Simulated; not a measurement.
## NaCl (001) on Ag(100): work function and capacitance: cost of one run

Plane-wave DFT, PBE-D3(BJ), built-in PAW. The cell holds 18 atoms.

Input file input.yaml:

```yaml
crystal:
  lattice:
    - [3.98808225, 0.0, 0.0]
    - [0.0, 3.98808225, 0.0]
    - [0.0, 0.0, 38.1336094764]
  atoms:
    - { symbol: Ag, position: [0.0, 0.5, 0.2360122769] }
    - { symbol: Ag, position: [0.5, 0.0, 0.2360122769] }
    - { symbol: Ag, position: [0.0, 0.0, 0.2907331173] }
[... 9 atom lines left out ...]
    - { symbol: Na, position: [0.5, 0.5, 0.6253261664] }
    - { symbol: Cl, position: [0.0, 0.0, 0.625589536] }
    - { symbol: Na, position: [0.0, 0.0, 0.6988826884] }
    - { symbol: Cl, position: [0.5, 0.5, 0.698032142] }
    - { symbol: Na, position: [0.5, 0.5, 0.7698707315] }
    - { symbol: Cl, position: [0.0, 0.0, 0.7727275818] }
kpoints:
  mp_grid: { grid: [8, 8, 1] }
hamiltonian:
  xc: pbe
  dispersion: d3bj
scf:
  occupations: { method: fermi_dirac, width: 0.1 }
  convergence: { dr2_threshold: 1.0e-10 }
efield:
  axis: 3
  dipole_correction: true
  ramp_position: 0.97
  ramp_width: 0.06
  amplitude: 0.1
output:
  write_potential: true
  write_density: true
  volumetric_format: npy
```

Launch:

```
> dft run input.yaml --threads 4 --pin off --max-ram 12288MiB --backend cpu --events-out ev --progress --plain --runs-dir out
```

The cutoff in use is 420 eV. For reference, a run of the same kind (14 atoms, 15 k-points, 120 bands and 10,117 plane waves; 14 SCF cycles) took 50 s and 1.9 GiB on the same hardware.

Q: Estimate wall time and peak memory on 4 threads of Arm Neoverse V1, shared host.

A cutoff of 420 eV is a sphere of radius 10.5 Å⁻¹, so a cell of 607 Å³ holds about V·G³/6π² = 11,853 plane waves. At two electrons a band, the 232 electrons need 116 bands, and 24 more are carried. Symmetry cuts the 8×8×1 mesh from 64 to 15 points. The run has 15 k-points, 140 bands and 11,919 plane waves. Taking the work of a cycle as k-points × spins × bands × plane waves, that is 1.4 times the reference, or 69 s at the reference's 14 cycles. The run needed as many. One copy of the wavefunctions takes 0.37 GiB at 16 bytes a coefficient, against 0.27 GiB in the reference; grids, projectors and work arrays come on top. Measured: about 75 s, with a peak of 2.5 GiB. The estimate holds within 25 %.

[Logs are printed without paths, hosts, clocks, repeated set-up lines and the standing remarks that a program may print on its own settings, such as how far it seeks lower states.]

[Hosts, paths, dates, database ids (printed as entryN), source tags and the programs' standing remarks are cut or masked in the printed files.]

[Maps of the electrostatic potential energy from the program leave out the sawtooth potential of an applied field or a dipole correction, so their vacuum need not be flat; planar profiles and work functions include it.]
